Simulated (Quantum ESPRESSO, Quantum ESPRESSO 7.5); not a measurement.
# Band edges of ZnS(110) under the vacuum level

Aim: the bulk band edges under the vacuum level at ZnS(110), before and after the surface relaxes.

Program: Quantum ESPRESSO 7.5. Level of theory: plane-wave DFT, PBE, GBRV ultrasoft pseudopotentials. Results are calculated unless marked as measured.

This is a report of a sequence of runs, with most program output left out.

### 1. Starting point

The cell holds 18 atoms: 9 Zn and 9 S. Its edges and angles: a = 5.450 Å, b = 3.854 Å, c = 31.415 Å, α = 90.0°, β = 90.0°, γ = 90.0°. It derives from ZnS. Vacuum lies along c.

### 2. Self-consistent run of the ideal slab

First the slab as cut from the crystal, for comparison.

Contents of ideal.in:

```
&control
  prefix = 'ideal'
  outdir = './out'
  pseudo_dir = './pseudo'
  calculation = 'scf'
  tprnfor = .true.
/
&system
  ibrav = 0
  nat = 18
  ntyp = 2
  ecutwfc = 40
  ecutrho = 200
  occupations = 'smearing'
  smearing = 'fd'
  degauss = 0.002
/
&electrons
  conv_thr = 1e-07
  mixing_beta = 0.4
  electron_maxstep = 120
  mixing_mode = 'plain'
/
ATOMIC_SPECIES
  Zn  65.3800  zn_pbe_v1.uspp.F.UPF
  S   32.0600  s_pbe_v1.4.uspp.F.UPF
CELL_PARAMETERS angstrom
  5.45000000000000 0.00000000000000 0.00000000000000
  0.00000000000000 3.85373195746668 0.00000000000000
  0.00000000000000 0.00000000000000 31.41492782986673
ATOMIC_POSITIONS crystal
  Zn  0.000000000000 0.000000000000 0.254656004411
  S   0.250000000000 0.500000000000 0.254656004411
  Zn  0.500000000000 0.500000000000 0.315992003308
  S   0.750000000000 0.000000000000 0.315992003308
  Zn  0.000000000000 0.000000000000 0.377328002205
  S   0.250000000000 0.500000000000 0.377328002205
  Zn  0.500000000000 0.500000000000 0.438664001103
  S   0.750000000000 0.000000000000 0.438664001103
  Zn  0.000000000000 0.000000000000 0.500000000000
  S   0.250000000000 0.500000000000 0.500000000000
  Zn  0.500000000000 0.500000000000 0.561335998897
  S   0.750000000000 0.000000000000 0.561335998897
  Zn  0.000000000000 0.000000000000 0.622671997795
  S   0.250000000000 0.500000000000 0.622671997795
  Zn  0.500000000000 0.500000000000 0.684007996692
  S   0.750000000000 0.000000000000 0.684007996692
  Zn  0.000000000000 0.000000000000 0.745343995589
  S   0.250000000000 0.500000000000 0.745343995589
K_POINTS automatic
  4 6 1 0 0 0
```

The run is started by

```sh
OMP_NUM_THREADS=1 mpirun -n 8 pw.x -nk 2 -in ideal.in > ideal.out
```

Elapsed: 4.8 min, on 8 MPI ranks of Arm Neoverse N1, shared host; peak memory 2 GiB; 38 min of CPU time.

Read from the output:

```
free energy  : -59481.1554 eV
Fermi energy : 1.761 eV
```

### 3. Potential by pp.x of the ideal slab

The vacuum level is read from the electrostatic potential (plot_num = 11), averaged over planes.

Contents of ideal.pot.in:

```
&inputpp
  prefix = 'ideal'
  outdir = './out'
  filplot = 'ideal.pot.dat'
  plot_num = 11
/
```

The run is started by

```sh
OMP_NUM_THREADS=1 mpirun -n 8 pp.x -in ideal.pot.in > ideal.pot.out
```

Wall time 1.6 s (8 MPI ranks); peak memory 0.13 GiB; 12 s of CPU time.

Numbers from this step:

* slope of the potential above: 8.15e-5 eV/Å
* upper vacuum line continued to the top atoms, over the Fermi level: 4.764 eV
* slope of the potential below: -4.65e-5 eV/Å
* lower vacuum line continued to the bottom atoms, over the Fermi level: 4.764 eV
* vacuum level at the upper face over a Fermi level inside the gap: 4.765 eV
* vacuum level at the lower face over a Fermi level inside the gap: 4.765 eV

### 4. Planar and running averages

A running mean over two layers gives the mean potential in the slab's middle.

Contents of ideal.avg.in:

```
1
ideal.pot.dat
1.0
326
3
7.2824979573
```

The run is started by

```sh
OMP_NUM_THREADS=1 average.x < ideal.avg.in > ideal.avg.out
```

It took 0.73 s on 1 MPI rank; peak memory 0.12 GiB.

Read from the output:

| Property | Result |
| --- | --- |
| average.x's running mean in the middle layers, on the run's own zero | -1.856 eV |
| mean potential by an exact Fourier window in the middle layers, on the run's own zero | -1.852 eV |

Electrostatic potential energy of an electron; zero at the Fermi level; window 3.8537 Å. The potential energy, running mean by z:

```
z (Å)  potential energy, running mean (eV)
    0                                 4.76
    2                                 4.76
    4                                 4.76
    6                                 3.00
    8                                -1.44
   10                                -3.39
   12                                -3.49
   14                                -3.52
   16                                -3.55
   18                                -3.57
   20                                -3.57
   22                                -3.49
   24                                0.107
   26                                 4.37
   28                                 4.76
   30                                 4.76
```

### 5. Relaxing the ions

Both faces relax; the three middle layers are held, so that the slab's middle stays bulk-like.

relax.in is the input of step 2 with these lines changed:

```diff
@@ -1,7 +1,8 @@
 &control
-  prefix = 'ideal'
+  prefix = 'relax'
   outdir = './out'
   pseudo_dir = './pseudo'
-  calculation = 'scf'
-  tprnfor = .true.
+  nstep = 60
+  forc_conv_thr = 0.001
+  calculation = 'relax'
 /
@@ -23,2 +24,4 @@
 /
+&ions
+/
 ATOMIC_SPECIES
@@ -37,8 +40,8 @@
   S   0.250000000000 0.500000000000 0.377328002205
-  Zn  0.500000000000 0.500000000000 0.438664001103
-  S   0.750000000000 0.000000000000 0.438664001103
-  Zn  0.000000000000 0.000000000000 0.500000000000
-  S   0.250000000000 0.500000000000 0.500000000000
-  Zn  0.500000000000 0.500000000000 0.561335998897
-  S   0.750000000000 0.000000000000 0.561335998897
+  Zn  0.500000000000 0.500000000000 0.438664001103 0 0 0
+  S   0.750000000000 0.000000000000 0.438664001103 0 0 0
+  Zn  0.000000000000 0.000000000000 0.500000000000 0 0 0
+  S   0.250000000000 0.500000000000 0.500000000000 0 0 0
+  Zn  0.500000000000 0.500000000000 0.561335998897 0 0 0
+  S   0.750000000000 0.000000000000 0.561335998897 0 0 0
   Zn  0.000000000000 0.000000000000 0.622671997795
```

The run is started by

```sh
OMP_NUM_THREADS=1 mpirun -n 8 pw.x -nk 2 -in relax.in > relax.out
```

Wall time 1.5 h (8 MPI ranks); peak memory 2 GiB; 12 h of CPU time.

The steps of the relaxation (22 of 27):

```
step  energy less that of the first step (eV)  largest force (eV/Å)
   1                                   0.0000                1.6543
   2                                  -0.1627                1.4823
   3                                  -0.3105                1.2853
   5                                  -0.6645                0.6927
   6                                  -0.8044                0.5163
   7                                  -0.8502                0.5413
   8                                  -0.8907                0.4553
  10                                  -0.9399                0.1036
  11                                  -0.9425                0.0799
  12                                  -0.9435                0.0692
  13                                  -0.9447                0.0655
  15                                  -0.9474                0.0836
  16                                  -0.9489                0.1042
  17                                  -0.9510                0.1170
  18                                  -0.9535                0.1149
  20                                  -0.9572                0.0751
  21                                  -0.9583                0.0666
  22                                  -0.9590                0.0459
  23                                  -0.9596                0.0437
  25                                  -0.9602                0.0376
  26                                  -0.9604                0.0329
  27                                  -0.9607                0.0283
```

The atoms that moved most (Å):

```
atom      dx     dy      dz  length
Zn17   0.344  0.000  -0.454   0.570
 Zn1   0.344  0.000   0.454   0.570
 S18   0.056  0.000   0.111   0.124
  S2   0.056  0.000  -0.111   0.124
 Zn3  -0.031  0.000  -0.079   0.085
Zn15  -0.031  0.000   0.079   0.085
 S16  -0.027  0.000  -0.036   0.045
  S4  -0.027  0.000   0.036   0.045
```

Final coordinates:

```cif
data_structure
_symmetry_space_group_name_H-M 'P 1'
_symmetry_Int_Tables_number 1
_cell_length_a 5.4500
_cell_length_b 3.8537
_cell_length_c 31.4149
_cell_angle_alpha 90.000
_cell_angle_beta 90.000
_cell_angle_gamma 90.000
_cell_volume 659.80
loop_
_atom_site_label
_atom_site_type_symbol
_atom_site_fract_x
_atom_site_fract_y
_atom_site_fract_z
_atom_site_occupancy
Zn1 Zn 0.06313 0.00000 0.26912 1
S2 S 0.26033 0.50000 0.25112 1
Zn3 Zn 0.49437 0.50000 0.31346 1
S4 S 0.74496 0.00000 0.31714 1
Zn5 Zn 0.00161 0.00000 0.37829 1
S6 S 0.25180 0.50000 0.37698 1
Zn7 Zn 0.50000 0.50000 0.43866 1
S8 S 0.75000 0.00000 0.43866 1
Zn9 Zn 0.00000 0.00000 0.50000 1
S10 S 0.25000 0.50000 0.50000 1
Zn11 Zn 0.50000 0.50000 0.56134 1
S12 S 0.75000 0.00000 0.56134 1
Zn13 Zn 0.00161 0.00000 0.62171 1
S14 S 0.25180 0.50000 0.62302 1
Zn15 Zn 0.49437 0.50000 0.68654 1
S16 S 0.74496 0.00000 0.68286 1
Zn17 Zn 0.06313 0.00000 0.73088 1
S18 S 0.26033 0.50000 0.74888 1
```

The relaxation lowers the energy by 53 meV an atom. On the free atoms the largest force ends at 0.028 eV/Å.

This step gave:

```
free energy  : -59482.1160 eV
Fermi energy : 1.771 eV
```

The program's own clock; routines nest. Time by routine:

```
     routine  wall time (s)    calls
       PWSCF           5400        1
   electrons           5332       27
     c_bands           4699      220
     cegterg           4535     1320
       h_psi           2345     6161
        fftw           1606  1122228
    vloc_psi           1459     6161
      calbec            690     8129
    sum_band            551      220
h_psi:calbec            438     6161
  add_vuspsi          431.9     6161
       s_psi          430.5     6161
     cdiaghg          230.1     5891
      forces          104.3       27
```

### 6. SCF with pw.x of the relaxed slab

The relaxed slab, with empty bands to show its gap.

Contents of scf.in:

```
&control
  prefix = 'scf'
  outdir = './out'
  pseudo_dir = './pseudo'
  calculation = 'scf'
  tprnfor = .true.
/
&system
  ibrav = 0
  nat = 18
  ntyp = 2
  ecutwfc = 40
  ecutrho = 200
  occupations = 'smearing'
  smearing = 'fd'
  degauss = 0.002
  nbnd = 125
/
&electrons
  conv_thr = 1e-08
  mixing_beta = 0.4
  electron_maxstep = 120
  mixing_mode = 'plain'
/
ATOMIC_SPECIES
  Zn  65.3800  zn_pbe_v1.uspp.F.UPF
  S   32.0600  s_pbe_v1.4.uspp.F.UPF
CELL_PARAMETERS angstrom
  5.45000000000000 0.00000000000000 0.00000000000000
  0.00000000000000 3.85373195746668 0.00000000000000
  0.00000000000000 0.00000000000000 31.41492782986673
ATOMIC_POSITIONS crystal
  Zn  0.063127780500 0.000000000000 0.269121484400
  S   0.260331387000 0.500000000000 0.251122605200
  Zn  0.494369997300 0.500000000000 0.313463581800
  S   0.744958021000 0.000000000000 0.317139777900
  Zn  0.001611628700 0.000000000000 0.378286426200
  S   0.251796116300 0.500000000000 0.376978573000
  Zn  0.500000000000 0.500000000000 0.438664001100
  S   0.750000000000 0.000000000000 0.438664001100
  Zn  0.000000000000 0.000000000000 0.500000000000
  S   0.250000000000 0.500000000000 0.500000000000
  Zn  0.500000000000 0.500000000000 0.561335998900
  S   0.750000000000 0.000000000000 0.561335998900
  Zn  0.001611628700 0.000000000000 0.621713573800
  S   0.251796116300 0.500000000000 0.623021427000
  Zn  0.494369997300 0.500000000000 0.686536418200
  S   0.744958021000 0.000000000000 0.682860222100
  Zn  0.063127780500 0.000000000000 0.730878515600
  S   0.260331387000 0.500000000000 0.748877394800
K_POINTS automatic
  4 6 1 0 0 0
```

The run is started by

```sh
OMP_NUM_THREADS=1 mpirun -n 8 pw.x -nk 2 -in scf.in > scf.out
```

It took 4.8 min on 8 MPI ranks; peak memory 1.9 GiB; 38 min of CPU time.

Numbers from this step:

| Quantity | Value |
| --- | --- |
| Fermi energy | 2.108 eV |
| valence top, on the run's zero | 0.7866 eV |
| conduction bottom, on the run's zero | 2.987 eV |
| gap by band count | 2.201 eV |

The program's own clock; routines nest. Time by routine:

```
     routine  wall time (s)  calls
       PWSCF          287.7      1
   electrons            276      1
     c_bands          241.8     13
     cegterg          233.7     78
       h_psi          129.4    521
        fftw          87.08  61312
    vloc_psi          79.66    521
      calbec          36.36    623
    sum_band          29.35     13
h_psi:calbec          24.62    521
  add_vuspsi          24.32    521
       s_psi          24.21    521
     cdiaghg          14.46    509
    init_run           7.68      1
```

The run needed 12 iterations to bring the estimated error under 1e-08 Ry; the largest force on any atom, held or free, is 0.11 eV/Å.

### 7. Electrostatic potential of the relaxed slab

Contents of pot.in:

```
&inputpp
  prefix = 'scf'
  outdir = './out'
  filplot = 'pot.dat'
  plot_num = 11
/
```

The run is started by

```sh
OMP_NUM_THREADS=1 mpirun -n 8 pp.x -in pot.in > pot.out
```

The job ended after 1.6 s (8 MPI ranks; peak memory 0.13 GiB).

This step gave:

| Quantity | Value |
| --- | --- |
| slope of the potential above | 2.70e-5 eV/Å |
| upper vacuum line continued to the top atoms, over the valence top | 6.096 eV |
| slope of the potential below | -2.33e-5 eV/Å |
| lower vacuum line continued to the bottom atoms, over the valence top | 6.096 eV |
| vacuum level at the upper face over the valence top of the mesh | 6.096 eV |
| vacuum level at the lower face over the valence top of the mesh | 6.096 eV |

The potential energy, planar mean oscillates, so the rows of the table below give means over windows of 1.86 Å about each position, cut where the curve ends. Its maxima inside the range that stand out by 2 % of the span (Å: eV): 9.1: -0.578, 10.9: 1.76, 12.8: 1.58, 14.8: 1.61, 16.6: 1.61, 18.6: 1.58, 20.5: 1.76, 22.3: -0.578. Its minima: 8.0: -5.63, 9.9: -7.95, 11.9: -7.72, 13.7: -7.73, 15.7: -7.79, 17.7: -7.73, 19.5: -7.72, 21.5: -7.95, 23.4: -5.63.

Electrostatic potential energy of an electron; zero at the highest filled level of the SCF mesh. Table of potential energy, planar mean by z; means over each step:

```
z (Å)  potential energy, planar mean (eV)
 0.93                                6.10
 2.79                                6.10
 4.65                                6.09
 6.51                                5.02
 8.37                               -2.83
10.23                               -3.17
12.09                               -3.03
13.95                               -3.09
15.81                               -3.09
17.67                               -3.11
19.53                               -3.04
21.39                               -3.42
23.25                               -2.52
25.11                                5.50
26.97                                6.09
28.83                                6.10
30.69                                6.10
```

The vacuum is flat to 0.1 meV/Å, so its level is well defined. Inside the slab the curve depends on the local part of the pseudopotentials; only the vacuum level has a meaning of its own.

### 8. Planar and running averages

average.x takes the planar mean and smooths it over a window of one repeat.

Contents of avg.in:

```
1
pot.dat
1.0
326
3
7.2824979573
```

The run is started by

```sh
OMP_NUM_THREADS=1 average.x < avg.in > avg.out
```

The job ended after 0.73 s (1 MPI rank; peak memory 0.14 GiB).

Read from the output:

| Item | Value |
| --- | --- |
| average.x's running mean in the middle layers, on the run's own zero | -2.163 eV |
| mean potential by an exact Fourier window in the middle layers, on the run's own zero | -2.160 eV |

Electrostatic potential energy of an electron; zero at the highest filled level of the SCF mesh; window 3.8537 Å. The potential energy, running mean by z:

z (Å), potential energy, running mean (eV) and a bar from the least value:
```
        0       6.10 ##############################
        1       6.10 ##############################
        2       6.10 ##############################
        3       6.10 ##############################
        4       6.09 ##############################
        5       6.00 ##############################
        6       4.57 #########################
        7       1.93 #################
        8      -0.61 #########
        9      -2.88 ##
       10      -3.20 #
       11      -3.17 #
       12      -2.78 ##
       13      -3.02 #
       14      -2.86 ##
       15      -3.02 #
       16      -2.87 ##
       17      -3.01 #
       18      -2.90 ##
       19      -2.93 #
       20      -2.92 #
       21      -3.38 
       22      -2.98 #
       23      -2.02 ####
       24       1.16 ##############
       25       3.30 #####################
       26       5.75 #############################
       27       6.08 ##############################
       28       6.09 ##############################
       29       6.10 ##############################
       30       6.10 ##############################
       31       6.10 ##############################
```

Where the running mean is not flat inside, average.x's window, rounded to the grid, doesn't match the spacings there.

### 9. Projected density of states of the relaxed slab

Layer by layer, the projected DOS shows whether surface states reach into the gap.

Contents of pdos.in:

```
&projwfc
  prefix = 'scf'
  outdir = './out'
  filpdos = 'pdos'
  Emin = -2.213
  Emax = 3.787
  DeltaE = 0.05
  ngauss = 0
  degauss = 0.006
/
```

The run is started by

```sh
OMP_NUM_THREADS=1 mpirun -n 8 projwfc.x -in pdos.in > pdos.out
```

It took 5.9 s on 8 MPI ranks; peak memory 0.64 GiB; 47 s of CPU time.

Numbers from this step:

- spilling of the projection: 0.0016

The density of states has structure finer than the step of the table below, so its rows give means over 0.2 eV, whole bins alone (the curve runs from -3.00 to 3.05 eV). Peaks (eV: height): -2.25: 14.9, -1.60: 20.6, -0.90: 18.6, -0.55: 15.8, -0.30: 9.05.

Gaussian width 0.006 Ry. Density of states against energy, zero at the highest filled level of the SCF mesh; means over each step:

energy (eV), density of states (states/eV a cell) and a bar:
```
     -2.8       10.5 #################
     -2.6       11.2 ##################
     -2.4       13.6 ######################
     -2.2       14.1 #######################
     -2.0       13.3 #####################
     -1.8       16.2 ##########################
     -1.6       18.6 ##############################
     -1.4       14.8 ########################
     -1.2       17.5 ############################
     -1.0       17.6 ############################
     -0.8       15.4 #########################
     -0.6       13.7 ######################
     -0.4        8.3 #############
     -0.2        5.5 #########
      0.0        1.1 ##
      0.2        0.0 
      0.4        0.0 
      0.6        0.0 
      0.8        0.0 
      1.0        0.0 
      1.2        0.0 
      1.4        0.0 
      1.6        0.0 
      1.8        0.0 
      2.0        0.0 
      2.2        0.4 #
      2.4        0.0 
      2.6        0.1 
      2.8        0.3
```

Projected DOS an atom over height of the atomic layer and energy from the highest filled level of the SCF mesh. Columns are the atomic layers from the bottom up.

Ten even steps from '0' (0.00 states/eV) to '9' (2.55 states/eV), each cell a mean:
```
00000000000
00000000000
00000000000
00000000000
00000000000
00000000000
00000000000
00000000000
00000000000
00000000000
00000000000
10000000001
50111111105
91221112219
81333333318
81333333318
51333433315
31344344313
31332323313
21233333212
21222222212
21211111212
```
Columns: height of the atomic layer (Å) from 7.89 to 23.5 (not evenly spaced); rows upwards: energy from the highest filled level of the SCF mesh (eV) from -3.00 to 3.05.

Löwdin valence electrons by atom:

```
atom  Löwdin valence electrons (e)
 Zn1                          19.7
  S2                           6.2
 Zn3                          19.9
  S4                           6.1
 Zn5                          19.9
  S6                           6.1
 Zn7                          19.9
  S8                           6.1
 Zn9                          19.9
 S10                           6.1
Zn11                          19.9
 S12                           6.1
Zn13                          19.9
 S14                           6.1
Zn15                          19.9
 S16                           6.1
Zn17                          19.7
 S18                           6.2
```

The atomic orbitals miss 0.2 % of the occupied states; for empty states the projections can miss much more.

(Part 1 of 2 ends here.)

[Logs are printed without paths, hosts, clocks, repeated set-up lines and the standing remarks that a program may print on its own settings, such as how far it seeks lower states.]

[Hosts, paths, dates, database ids (printed as entryN), source tags and the programs' standing remarks are cut or masked in the printed files.]

[Maps of the electrostatic potential energy from the unnamed code leave out the sawtooth potential of an applied field or a dipole correction, so their vacuum need not be flat; planar profiles and work functions include it.]
